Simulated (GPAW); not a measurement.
# 1T-GeI2 monolayer: dipole along the normal against field, fitted and tested on a withheld row

System: 1T-GeI2 monolayer, 2 I and 1 Ge in the cell. Cell as run: a = 4.300, b = 4.300, c = 19.488 Å, angles 90.0, 90.0, 120.0°, 3 atoms. From the study “Screening of a field by 1T-GeI2 monolayer”.

Method: GPAW, PAW setups; layer in a repeated cell with vacuum, relaxation of atoms and in-plane cell; induced dipole against applied field (GPAW 26.7.0). Settings shared by all rows: cutoff 400 eV. The levels nearest the Fermi level on the mesh lie 2.11 eV apart, so the slab is gapped there: the smearing puts the Fermi level inside the gap, and from either face the ionisation energy is the work function plus 1.1 eV. Both are Kohn-Sham levels on the mesh, and semilocal gaps are too small, so the affinity tends to come out too large and the ionisation energy too small. The layer's cell and atoms come from the relaxation; spin-orbit coupling and temperature are left out.

The table, with one value held back:

```csv
field (V/Å),dipole along the normal (e·Å)
-0.2,-0.0993
-0.1,-0.0496
-0.05,-0.0248
0,0.0011
0.05,0.0248
0.1,0.0496
0.2,0.0993
0.3,?
```

Q: Choose a law, fit it, and give the withheld dipole along the normal (field = 0.3 V/Å).

**Law.** In a weak field the induced dipole is proportional to the field, so the points should lie on a straight line whose intercept is the permanent dipole. In symbols, p = c0 + c1 F, with dipole along the normal in e·Å.

**Fit.** Least squares on 7 rows: the means are -3.9651e-18 for F and 1.5714e-4 for the value; the sums about the means are Sxx = 0.105 and Sxy = 0.05212. So c1 = Sxy/Sxx = 0.496381 and c0 = 1.5714e-4 − c1 × (-3.9651e-18) = 1.5714e-4.

```csv
field (V/Å),computed,fit,computed − fit
-0.2,-0.0993,-0.09912,-0.00018
-0.1,-0.0496,-0.04948,-0.00012
-0.05,-0.0248,-0.02466,-0.00014
0,0.0011,0.00016,0.00094
0.05,0.0248,0.02498,-0.00018
0.1,0.0496,0.04980,-0.00020
0.2,0.0993,0.09943,-0.00013
```

The slope, 0.496 e Å²/V, is the response of the cell; times 14.40 eV Å it is a polarisability volume α of 7.15 Å³. Over the cell's area of 16.01 Å², 4πα/A = 5.61 Å, which in a slab model is d (1 − 1/ε).

**Prediction.** At field = 0.3 V/Å the law predicts 0.14907 e·Å. The computed value is 0.1490 e·Å, within one unit of its last digit of the prediction. The row lies beyond the fitted rows, so this is an extrapolation. The miss is of the size of the rounding of the printed values.

Wall times in the study that this comes from, which may hold more runs than are used here (GPAW, whole script, PBE, GeI2, 3 atoms, k-mesh 9×9, cutoff 400 eV): 8 runs, 15 to 48 s each, on 1 thread of Arm Neoverse V2, shared host.

[Logs are printed without paths, hosts, clocks, repeated set-up lines and the standing remarks that a program may print on its own settings, such as how far it seeks lower states.]

[Hosts, paths, dates, database ids (printed as entryN), source tags and the programs' standing remarks are cut or masked in the printed files.]
